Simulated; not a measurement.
# What SiSn2 (model cell, started as antifluorite) distorts into

Wanted: the energy along a soft mode of SiSn2 (model cell, started as antifluorite) and the structure at the end.

Calculated with an electronic-structure code; DFT PBE, scalar-relativistic, plane waves, PAW.

The structure was built from a prototype and need not be the compound's stable phase.

### Step 1. The structure

The structure is cubic, space group Fm-3m (No. 225). The conventional cell has a = 6.822 Å, b = 6.822 Å, c = 6.822 Å, α = 90.00°, β = 90.00°, γ = 90.00°. Si has 8 Sn at 2.95 Å nearest. Sn has 4 Si at 2.95 Å nearest. Farther neighbours are not listed.

### Step 2. Phonons on a q mesh

The cell comes from relaxations at this level that are not shown. Stability and thermal properties need the whole zone. Linear response on a 4×4×4 q mesh gives force constants as far as a supercell of that size would.

The input, input.yaml:

```yaml
crystal:
  lattice:
    - [0.0, 3.4108900824, 3.4108900824]
    - [3.4108900824, 0.0, 3.4108900824]
    - [3.4108900824, 3.4108900824, 0.0]
  atoms:
    - { symbol: Si, position: [0.0, 0.0, 0.0] }
    - { symbol: Sn, position: [0.25, 0.25, 0.25] }
    - { symbol: Sn, position: [0.75, 0.75, 0.75] }
kpoints:
  mp_grid: { grid: [12, 12, 12] }
hamiltonian:
  xc: pbe
scf:
  occupations: { method: methfessel_paxton, width: 0.2 }
output:
  eigenvalues: true
phonons:
  method: dfpt
  qmesh: [4, 4, 4]
  temperatures: { t_max: 1000, t_step: 50 }
  qpath:
    path:
      - [[0.0, 0.0, 0.0], [0.5, 0.0, 0.5], [0.625, 0.25, 0.625]]
      - [[0.375, 0.375, 0.75], [0.0, 0.0, 0.0], [0.5, 0.5, 0.5], [0.5, 0.25, 0.75], [0.5, 0.0, 0.5]]
    npoints: 10
```

Launch:

```bash
> dft run input.yaml --threads 4 --pin off --max-ram 7168MiB --backend cpu --events-out ev --progress --plain --runs-dir out
```

Numbers of over 12 decimals in the logs are rounded to 6 here.

Output:

```text
Warning: phonons: the dynamical matrix that this run interpolates holds no multipole term above the dipole-dipole one, and a site of this crystal is no centre of inversion, so its interpolated transverse optical and acoustic branches and sound speeds can stay off near Gamma, and the density of states and the thermodynamics with them. What a run solves at a wave vector of phonons.qpoints, Gamma apart, where the deck admits one, is free of this, and under fd what a larger phonons.supercell samples
Engine: dft, aarch64-unknown-linux-gnu
Pseudopotentials: kind: paw
Pseudopotential: Si, paw, valence charge 4, recommended cutoff 420 eV (normal), Si.paw
Pseudopotential: Sn, paw, valence charge 14, recommended cutoff 420 eV (normal), Sn.paw
Functional definition: PBE
  parameter kappa = 0.804
  parameter beta = 0.066725
  exchange = pbe_x(kappa = kappa, mu = beta*pi^2/3)
  correlation = pbe_c(beta = beta)
Crystal: 3 atoms, lattice volume = 79.366 Å³
Basis set: ecut = 420 eV, 1471 PW (Γ), exchange–correlation on 72×72×72 points (8 copies of the dense FFT grid, shifted against one another)
Bands: 20, of which v1, the nominal top of the filled ones, is band 16 counted from 1 (15 counted from 0)
Symmetry: 48 space group operations
k-points: 72 of 1728
Non-local potential: Si, projectors of the file, l = 0: 2, l = 1: 2, l = 2: 2
Non-local potential: Sn, projectors of the file, l = 0: 2, l = 1: 2, l = 2: 2, l = 3: 2
PAW form: soft (Blöchl's): semilocal exchange-correlation on the pseudo side does not see the compensation charge
PAW one-centre angular grid: Si, 110 points (default); XC on 64 Gauss nodes
PAW one-centre angular grid: Sn, 590 points (default); XC on 64 Gauss nodes
Initial density: superposition of atomic densities (neutral atoms: chi_scale 0, normalization atom), corrected by the library's trained network
Initial wavefunctions: pseudopotential atomic-orbital guess
Functional: x = pbe(κ = 0.804, μ = 0.219515), c = pbe(β = 0.066725)
SCF iter   1: F=—  HF=-12683.322483 eV  |F-HF|=—  |Δ(HF+E_count)|=         —  Δρ=1.32e-3  dr2=1.28e-3  ethr=1.77e-3  ⟨swp⟩=5.5  Hψ=6904  notcnv=0
preconditioner: auto → LDOS  [metal: Δε(μ)=0.004 eV  Ē_g=17.560 eV  σ=0.200 eV  W_gap=0.02  n_scr=14 (ndim 8)  ℏωp=23.6 eV  f_vac=0.014  D(μ)=1.33/eV (n_scr^D=8)  β→1.0]
SCF iter   2: F=—  HF=-12683.322086 eV  |F-HF|=—  |Δ(HF+E_count)|=   3.97e-4  S|Δr|=    0.00e0  Δρ=1.03e-3  dr2=5.85e-4  ethr=4.01e-6  ⟨swp⟩=2.1  Hψ=3209  notcnv=0
SCF iter   3: F=—  HF=-12683.321685 eV  |F-HF|=—  |Δ(HF+E_count)|=   4.01e-4  S|Δr|=    0.00e0  Δρ=1.20e-4  dr2=1.07e-5  ethr=1.83e-6  ⟨swp⟩=2.0  Hψ=2606  notcnv=0
SCF iter   4: F=—  HF=-12683.321697 eV  |F-HF|=—  |Δ(HF+E_count)|=   1.22e-5  S|Δr|=    0.00e0  Δρ=5.84e-5  dr2=1.83e-6  ethr=3.34e-8  ⟨swp⟩=2.0  Hψ=2618  notcnv=0
SCF iter   5: F=—  HF=-12683.321696 eV  |F-HF|=—  |Δ(HF+E_count)|=   1.02e-6  S|Δr|=    0.00e0  Δρ=3.07e-6  dr2=7.82e-9  ethr=5.70e-9  ⟨swp⟩=2.0  Hψ=2605  notcnv=0
SCF iter   6: F=—  HF=-12683.321696 eV  |F-HF|=—  |Δ(HF+E_count)|=   7.42e-9  S|Δr|=    0.00e0  Δρ=8.54e-7  dr2=5.84e-10  ethr=2.44e-11  ⟨swp⟩=2.1  Hψ=2638  notcnv=0
SCF iter   7: F=—  HF=-12683.321696 eV  |F-HF|=—  |Δ(HF+E_count)|=  1.20e-10  S|Δr|=    0.00e0  Δρ=1.73e-7  dr2=1.93e-11  ethr=1.82e-12  ⟨swp⟩=2.0  Hψ=2608  notcnv=0
SCF iter   8: F=-12683.321696 eV  HF=-12683.321696 eV  |F-HF|=1.09e-11  |Δ(HF+E_count)|=  7.28e-12  S|Δr|=    0.00e0  Δρ=1.25e-8  dr2=1.12e-13  ethr=1.00e-12  ⟨swp⟩=6.0  Hψ=6827  notcnv=0
SCF 1 converged in 8 iterations: F = -12683.321696 eV  dr2 = 1.12e-13
  greatest PAW one-centre occupation: 0.991 electrons in one spin orbital (limit 2), on the Sn atom at site 2 (counted from 0), in its partial waves of l = 2
Initial density: read from a saved state, or passed on in memory by an earlier SCF of this step, an earlier step, the calling program or the single point that the run made first
iter 1 solved again at ethr=3.85e-7 eV; its pass at ethr=3.10e-3 eV (dr2=1.23e-4 eV) is discarded
SCF iter   1: F=—  HF=-12683.321696 eV  |F-HF|=—  |Δ(HF+E_count)|=         —  Δρ=2.10e-6  dr2=3.20e-9  ethr=3.85e-7  ⟨swp⟩=3.0  Hψ=10594  notcnv=0
eigensolver tolerance schedule: the retry pair's looser diagonalisation over-reported the residual by 38575.84 of it (diagonalisation noise at an unbounded share of the residual, at the tolerance the schedule requests for it); recorded, not acted on — ethr = c·dr2/N_el stays at c = 1.0e-1
preconditioner: auto → LDOS  [metal: Δε(μ)=0.006 eV  Ē_g=17.551 eV  σ=0.200 eV  W_gap=0.02  n_scr=14 (ndim 8)  ℏωp=23.6 eV  f_vac=0.013  D(μ)=1.33/eV (n_scr^D=8)  β→1.0]
SCF iter   2: F=—  HF=-12683.321696 eV  |F-HF|=—  |Δ(HF+E_count)|=   1.22e-7  S|Δr|=    0.00e0  Δρ=2.79e-6  dr2=4.52e-9  ethr=9.99e-12  ⟨swp⟩=3.9  Hψ=3994  notcnv=0
SCF iter   3: F=—  HF=-12683.321696 eV  |F-HF|=—  |Δ(HF+E_count)|=   2.07e-9  S|Δr|=    0.00e0  Δρ=1.07e-6  dr2=1.02e-9  ethr=9.99e-12  ⟨swp⟩=2.1  Hψ=2305  notcnv=0
SCF iter   4: F=—  HF=-12683.321696 eV  |F-HF|=—  |Δ(HF+E_count)|=  1.69e-10  S|Δr|=    0.00e0  Δρ=8.32e-7  dr2=5.06e-10  ethr=3.19e-12  ⟨swp⟩=1.0  Hψ=1440  notcnv=0
SCF iter   5: F=—  HF=-12683.321696 eV  |F-HF|=—  |Δ(HF+E_count)|=  1.27e-10  S|Δr|=    0.00e0  Δρ=5.31e-7  dr2=2.05e-10  ethr=1.58e-12  ⟨swp⟩=1.1  Hψ=1444  notcnv=0
SCF iter   6: F=—  HF=-12683.321696 eV  |F-HF|=—  |Δ(HF+E_count)|=  5.28e-11  S|Δr|=    0.00e0  Δρ=3.33e-7  dr2=8.09e-11  ethr=1.00e-12  ⟨swp⟩=1.0  Hψ=1440  notcnv=0
SCF iter   7: F=-12683.321696 eV  HF=-12683.321696 eV  |F-HF|=7.28e-12  |Δ(HF+E_count)|=  2.73e-11  S|Δr|=    0.00e0  Δρ=1.05e-7  dr2=7.71e-12  ethr=1.00e-12  ⟨swp⟩=2.0  Hψ=3512  notcnv=0
SCF 2 converged in 7 iterations: F = -12683.321696 eV  dr2 = 7.71e-12
phonons: the bands overlap, so this run is a metal and interpolates without the dipole-dipole term. If the crystal is really an insulator or semiconductor, its LO-TO splitting is missing
NSCF: frozen V_eff on 72 k-points
NSCF: frozen V_eff on 163 k-points
DFPT response loops at q = (0, 0, 0) (fractional): preconditioner auto → Kerker (q_TF=auto, 2.345 Å⁻¹) (partly filled bands, converged f_vac=0.013); β = 1.00, the filter's whole step (`scf.mixing.beta` (0.50) is not read by the response loops under this deck's `scf.mixing.preconditioner`; to damp them name `kerker` or `kerker_dos`, under which they read `scf.mixing.beta`, and type it under 1.00, their step now; both keys bind the ground state too); Broyden in place of MSR1
NSCF: frozen V_eff on 1872 k-points
DFPT response loops at q = (0, 0, 0.25) (fractional): mixed as the last ones told, above
NSCF: frozen V_eff on 952 k-points
DFPT response loops at q = (0, 0, -0.5) (fractional): mixed as the last ones told, above
NSCF: frozen V_eff on 1020 k-points
DFPT response loops at q = (0, 0.25, 0.25) (fractional): mixed as the last ones told, above
NSCF: frozen V_eff on 3456 k-points
DFPT response loops at q = (0, 0.25, -0.5) (fractional): mixed as the last ones told, above
phonons.qmesh, q = [0.0000, 0.2500, -0.5000]: its response loops start from zero, take more passes and end by a threshold: the memory limit or budget leaves too little room for the subspace of the ground state's own states beside the solves, or none could be made (phonons.method)
NSCF: frozen V_eff on 1872 k-points
DFPT response loops at q = (0, 0.25, -0.25) (fractional): mixed as the last ones told, above
NSCF: frozen V_eff on 560 k-points
DFPT response loops at q = (0, -0.5, -0.5) (fractional): mixed as the last ones told, above
NSCF: frozen V_eff on 1020 k-points
DFPT response loops at q = (0.25, -0.5, -0.25) (fractional): mixed as the last ones told, above
SCF converged after 8 iterations
Stability not checked: this state was not tested for a lower state beside it, because cold or Methfessel-Paxton smearing, or corrected tetrahedra, fill the levels in a way that the test cannot read (fill_not_monotonic; see scf.lower_state_search)
Free energy (F): -12683.321696 eV
Harris-Foulkes:  -12683.321696 eV  (|F-HF|=1.09e-11)
Internal energy: -12683.322575 eV  (E = F + TS)
E sigma→0 (E₀):  -12683.321916 eV
Entropy (-TS):   0.000879 eV (0.293 meV/atom)
Fermi energy:    8.863261 eV
--- Per-component energies (eV) ---
  E_band       = -201.283964
  E_kinetic    = 409.920971
  E_local      = -2048.465717  (includes V_loc(G=0)·N_el)
  E_nonlocal   = -39.238920
  E_hartree    = 1211.513438
  E_xc         = -820.098160
  E_vxc        = -238.165277  (∫ρ·V_xc dr)
  E_paw        = -8782.229640  (= ΣΔE_a)
  E_vpaw       = -708.361908  (= ΣTr[D̂ρ^β])
  E_aug_tail   = 0.000007  (compensation charges beyond the density's cutoff)
  E_ewald      = -2614.724555
  E_smearing   = 0.000879  (= −TS)
  E_closure    = 0.000000  (closes the sum)
  Σ components = -12683.321696   (vs F -12683.321696, Δ=0.00e0)
--- Band table (eV; the first three rows and the last of 72) ---
  k-point 0: bands = [... 12 lower, 6.3502, 7.7363, 7.7363, 7.7363, 7.8516, 7.8516, 7.8516, 12.6910]
  k-point 1: bands = [... 12 lower, 5.9388, 7.3947, 7.3947, 7.5269, 8.2172, 8.2172, 8.9501, 12.3745]
  k-point 2: bands = [... 12 lower, 5.4035, 7.0666, 7.0666, 7.9692, 8.5716, 8.5716, 10.2376, 12.0324]
  k-point 71: bands = [... 12 lower, 1.3005, 4.3697, 8.1911, 8.1911, 9.6103, 10.8027, 13.3382, 14.0202]
--- Phonons (Γ-DFPT): 2 representative perturbations + reference (Σ response iterations 6) ---
  ASR residual: 8.848e-6 → 0.000e0 eV/Å²; symmetrization residual: 1.869e-6 eV/Å²
  ASR residual per site (eV/Å²): 1.45e-6 8.85e-6 8.85e-6
  Γ frequencies (cm⁻¹): 0.00 0.00 0.00 96.84 96.84 96.84 178.01 178.01 178.01
--- Phonons (arbitrary-q DFPT): 8 irreducible q on the 4×4×4 mesh ---
  q = [0.0000, 0.0000, 0.0000] (star 1, of the zone-centre solve; hermiticity 1.28e-6, symmetrization 2.64e-12): -0.00 0.00 0.00 96.84 96.84 96.84 178.01 178.01 178.01
  q = [0.0000, 0.0000, 0.2500] (star 8, 2 solved perturbations on 936 of 1728 k-point pairs; hermiticity 2.74e-6, symmetrization 8.20e-12): 21.05 21.05 58.08 74.96 89.16 89.16 167.46 167.46 170.13
  q = [0.0000, 0.0000, -0.5000] (star 4, 2 solved perturbations on 476 of 1728 k-point pairs; hermiticity 2.46e-6, symmetrization 2.16e-12): 34.21 34.21 54.27 79.76 79.76 85.31 151.91 157.90 157.90
  q = [0.0000, 0.2500, 0.2500] (star 6, 4 solved perturbations in 1608 linear systems a pass and spin channel, the states on 510 of 1728 k-point pairs; hermiticity 2.69e-6, symmetrization 1.78e-12): -10.76 -10.76 71.52 78.79 78.79 80.61 155.56 155.56 157.65
  q = [0.0000, 0.2500, -0.5000] (star 24, 4 solved perturbations in 5328 linear systems a pass and spin channel, the states on 1728 of 1728 k-point pairs; hermiticity 4.95e-6, symmetrization 1.08e-11): 18.72 33.96 48.84 66.19 69.18 88.19 155.63 163.16 168.09
  q = [0.0000, 0.2500, -0.2500] (star 12, 4 solved perturbations in 2892 linear systems a pass and spin channel, the states on 936 of 1728 k-point pairs; hermiticity 3.02e-6, symmetrization 4.52e-12): -17.64 25.54 53.91 67.98 81.60 85.68 156.31 165.44 170.78
  q = [0.0000, -0.5000, -0.5000] (star 3, 4 solved perturbations in 886 linear systems a pass and spin channel, the states on 280 of 1728 k-point pairs; hermiticity 3.34e-6, symmetrization 5.47e-13): 50.46 53.62 53.62 54.43 54.43 94.43 153.94 153.94 160.37
  q = [0.2500, -0.5000, -0.2500] (star 6, 4 solved perturbations in 1544 linear systems a pass and spin channel, the states on 510 of 1728 k-point pairs; hermiticity 3.22e-6, symmetrization 7.10e-12): 30.15 40.79 44.61 44.61 54.37 94.77 159.18 162.45 162.45
  sum rule: each row above includes the acoustic sum rule's correction from the zone centre's row sums; it moved no ω² by more than (0.14 cm⁻¹)²
  mesh force constants: q→R imaginary residual 4.70e-18; ASR residual 8.848e-6 → 0.000e0 eV/Å²; symmetrization residual 3.109e-15 eV/Å²
  interpolated dispersion: 62 rows × 9 modes
  density of states and harmonic sums: on the 16×16×16 q-mesh, interpolated from the force constants of a 4×4×4 supercell (no non-analytic term)
  largest difference from the sums on the solved wave vectors: F 9.75e-2 eV, S 1.19e-4 and C_V 2.17e-5 eV/K
  zero-point energy: 0.050551 eV/cell   skipped modes (ω ≤ 0): 31, of them read as no rigid motion or as one in doubt: 28 (1.729e-1 modes/cell left out, lowest -17.64 cm⁻¹)   left out of the sums: 1.93e-2 of the cell's modes: C_V's classical limit lies that fraction below 3 k_B per atom; for a crystal, a wire or a layer, F and S can be off by more, and a phonons.interpolated_qmesh denser along its periods is the remedy for the sampling
```

Elapsed: 15 min, on 4 threads of Arm Neoverse V2, shared host; peak memory 5.2 GiB; 61 min of CPU time.

This step gave:

| Item | Value |
| --- | --- |
| volume per atom | 26.46 Å³ |
| gap on the k-mesh | 0 eV |
| sum-rule residual before enforcement | 8.85e-6 eV/Å² |
| lowest frequency on the path | -17.37 cm⁻¹ |
| point group | m-3m |
| highest frequency on the path or at a solved wavevector | 178.0 cm⁻¹ |
| highest optical mode at the zone centre (no LO-TO term) | 178.0 cm⁻¹ |
| lowest optical zone-centre mode | 96.84 cm⁻¹ |
| lowest mode on the q mesh (acoustic modes at Γ apart) | -17.64 cm⁻¹ |

Frequencies (cm⁻¹) solved at each irreducible wavevector; negative means imaginary. Frequencies by wavevector, by row:

| q in reciprocal lattice units | star | mode 1 | mode 2 | mode 3 | mode 4 | mode 5 | mode 6 | mode 7 | mode 8 | mode 9 |
| --- | --- | --- | --- | --- | --- | --- | --- | --- | --- | --- |
| 0 0 0 | 1 | 0 | 0 | 0 | 96.8 | 96.8 | 96.8 | 178 | 178 | 178 |
| 0 0 0.25 | 8 | 21.1 | 21.1 | 58.1 | 75 | 89.2 | 89.2 | 167.5 | 167.5 | 170.1 |
| 0 0 -0.5 | 4 | 34.2 | 34.2 | 54.3 | 79.8 | 79.8 | 85.3 | 151.9 | 157.9 | 157.9 |
| 0 0.25 0.25 | 6 | -10.8 | -10.8 | 71.5 | 78.8 | 78.8 | 80.6 | 155.6 | 155.6 | 157.7 |
| 0 0.25 -0.5 | 24 | 18.7 | 34 | 48.8 | 66.2 | 69.2 | 88.2 | 155.6 | 163.2 | 168.1 |
| 0 0.25 -0.25 | 12 | -17.6 | 25.5 | 53.9 | 68 | 81.6 | 85.7 | 156.3 | 165.4 | 170.8 |
| 0 -0.5 -0.5 | 3 | 50.5 | 53.6 | 53.6 | 54.4 | 54.4 | 94.4 | 153.9 | 153.9 | 160.4 |
| 0.25 -0.5 -0.25 | 6 | 30.1 | 40.8 | 44.6 | 44.6 | 54.4 | 94.8 | 159.2 | 162.4 | 162.4 |

Interpolated from a 4×4×4 q mesh. Phonon branches along the path, in cm⁻¹:

| point | branch 1 | branch 2 | branch 3 | branch 4 | branch 5 | branch 6 | branch 7 | branch 8 | branch 9 |
| --- | --- | --- | --- | --- | --- | --- | --- | --- | --- |
| Γ | 0 | 0 | 0 | 97 | 97 | 97 | 178 | 178 | 178 |
| halfway | -11 | -11 | 72 | 79 | 79 | 81 | 156 | 156 | 158 |
| X | 50 | 54 | 54 | 54 | 54 | 94 | 154 | 154 | 160 |
| halfway | 45 | 51 | 52 | 52 | 57 | 93 | 157 | 159 | 160 |
| U | 31 | 44 | 47 | 47 | 64 | 93 | 162 | 162 | 164 |
| jump to K | 31 | 44 | 47 | 47 | 64 | 93 | 162 | 162 | 164 |
| halfway | -12 | 25 | 68 | 70 | 78 | 89 | 161 | 165 | 170 |
| Γ | 0 | 0 | 0 | 97 | 97 | 97 | 178 | 178 | 178 |
| halfway | 21 | 21 | 58 | 75 | 89 | 89 | 168 | 168 | 170 |
| L | 34 | 34 | 54 | 80 | 80 | 85 | 152 | 158 | 158 |
| halfway | 21 | 31 | 46 | 64 | 71 | 91 | 158 | 165 | 166 |
| W | 30 | 41 | 45 | 45 | 54 | 95 | 159 | 162 | 162 |
| halfway | 45 | 45 | 50 | 50 | 55 | 93 | 158 | 159 | 162 |
| X | 50 | 54 | 54 | 54 | 54 | 94 | 154 | 154 | 160 |

The phonon branches as a text plot (rows in cm⁻¹):

```
    174 |****                **** ***********
    166 |   ***         ************       ****     **********
    158 |    *************  *****              ******************
    150 |       **                               **
    141 |
    133 |
    125 |
    117 |
    109 |
    101 |**                          ***
     93 | ***     ***********   ******  *****        ************
     84 |    *** *           *** ***      ** ********
     76 |      **           ******          * ** *****
     68 |      * ***       * ** *            *       ****
     60 |    **  ****  **** *  * *          ****      ** *
     52 |   *       *****  * **   **       *    ******  * *******
     44 |           *  ******             *           *********
     36 |  *      **     * *        *           ******      *
     27 |                 * ******       *    **   ** ******
     19 | *      *         *      ****    ****       ***
     11 |                         ****  **
      3 |****                        ****
     -5 |    ** *                *
    -13 |      *            *****
         Γ           X  U|K            Γ         L        W     X
```

Symmetry leaves 8 wavevectors to solve. The lowest mode among them, the acoustic zeros apart, lies at q = (0, 0.25, -0.25) and is imaginary, 17.6i cm⁻¹, so the energy falls along it.

### Step 3. The mode frozen in, largest atomic shift 0 Å

The mode followed lies at q = (0, 0.25, 0.25) with frequency 10.8i cm⁻¹ and is 2-fold degenerate, one of the unstable modes though not the softest. At small amplitude the distorted cell has space group no. 63 by a symmetry search on the positions. The undistorted cell that holds it gives the zero of energy on the same k mesh.

System of this step: SiSn2 (model cell, started as antifluorite). It takes space group Fm-3m (No. 225, cubic). The conventional cell has a = 6.822 Å, b = 6.822 Å, c = 6.822 Å, α = 90.00°, β = 90.00°, γ = 90.00°. Nearest to Si lie 8 Sn at 2.95 Å. Nearest to Sn lie 4 Si at 2.95 Å. Farther neighbours are not listed.

The input, input.yaml:

```yaml
crystal:
  lattice:
    - [0.0, -3.4108900824, -3.4108900824]
    - [0.0, 3.4108900824, -3.4108900824]
    - [13.6435603297, 0.0, 0.0]
  atoms:
    - { symbol: Si, position: [0.5, 0.5, 0.25] }
    - { symbol: Si, position: [0.5, 0.5, 0.75] }
    - { symbol: Si, position: [0.0, 0.0, 0.0] }
    - { symbol: Si, position: [0.0, 0.0, 0.5] }
    - { symbol: Sn, position: [0.0, 0.5, 0.875] }
    - { symbol: Sn, position: [0.0, 0.5, 0.375] }
    - { symbol: Sn, position: [0.5, 0.0, 0.625] }
    - { symbol: Sn, position: [0.5, 0.0, 0.125] }
    - { symbol: Sn, position: [0.0, 0.5, 0.125] }
    - { symbol: Sn, position: [0.0, 0.5, 0.625] }
    - { symbol: Sn, position: [0.5, 0.0, 0.875] }
    - { symbol: Sn, position: [0.5, 0.0, 0.375] }
kpoints:
  mp_grid: { grid: [8, 8, 4] }
hamiltonian:
  xc: pbe
scf:
  occupations: { method: methfessel_paxton, width: 0.2 }
output:
  forces: true
  stress: true
  eigenvalues: true
```

Output:

```text
[...]
Crystal: 12 atoms, lattice volume = 317.463 Å³
Basis set: ecut = 420 eV, 6089 PW (Γ), exchange–correlation on 72×72×192 points (8 copies of the dense FFT grid, shifted against one another)
Bands: 77, of which v1, the nominal top of the filled ones, is band 64 counted from 1 (63 counted from 0)
Symmetry: 64 space group operations
[...]
k-points: 45 of 256
[...]
k-point 0: bands = [... 60 lower, 7.7383, 7.7383, 7.8489, 7.8489, 7.8513, 8.6705, 8.6705, 10.4566, ... 9 higher]
  k-point 1: bands = [... 60 lower, 7.7118, 8.0776, 8.1280, 8.2603, 8.4450, 8.4450, 8.8951, 9.7813, ... 9 higher]
  k-point 2: bands = [... 60 lower, 7.9214, 7.9214, 8.6164, 8.6164, 8.8840, 8.8840, 9.1099, 9.1099, ... 9 higher]
  k-point 44: bands = [... 60 lower, 8.3981, 8.3981, 8.3981, 8.3981, 10.5777, 10.5777, 10.5777, 10.5777, ... 9 higher]
[key lines of the parts left out:]
SCF converged after 6 iterations
Free energy (F): -50733.296688 eV
Fermi energy:    8.897696 eV
P = ⅓ Tr σ = -0.0637 GPa (-0.637 kbar)
```

Run time: 11 s. Hardware: 4 threads; peak memory 1.3 GiB; 45 s of CPU time.

Numbers from this step:

```
pressure                         : -0.06375 GPa
energy from the undistorted cell : 0 meV/atom
```

The run ends at a pressure of -0.06 GPa.

[end of part 1 of 3]

[Logs are printed without paths, hosts, clocks, repeated set-up lines and the standing remarks that a program may print on its own settings, such as how far it seeks lower states.]

[Hosts, paths, dates, database ids (printed as entryN), source tags and the programs' standing remarks are cut or masked in the printed files.]
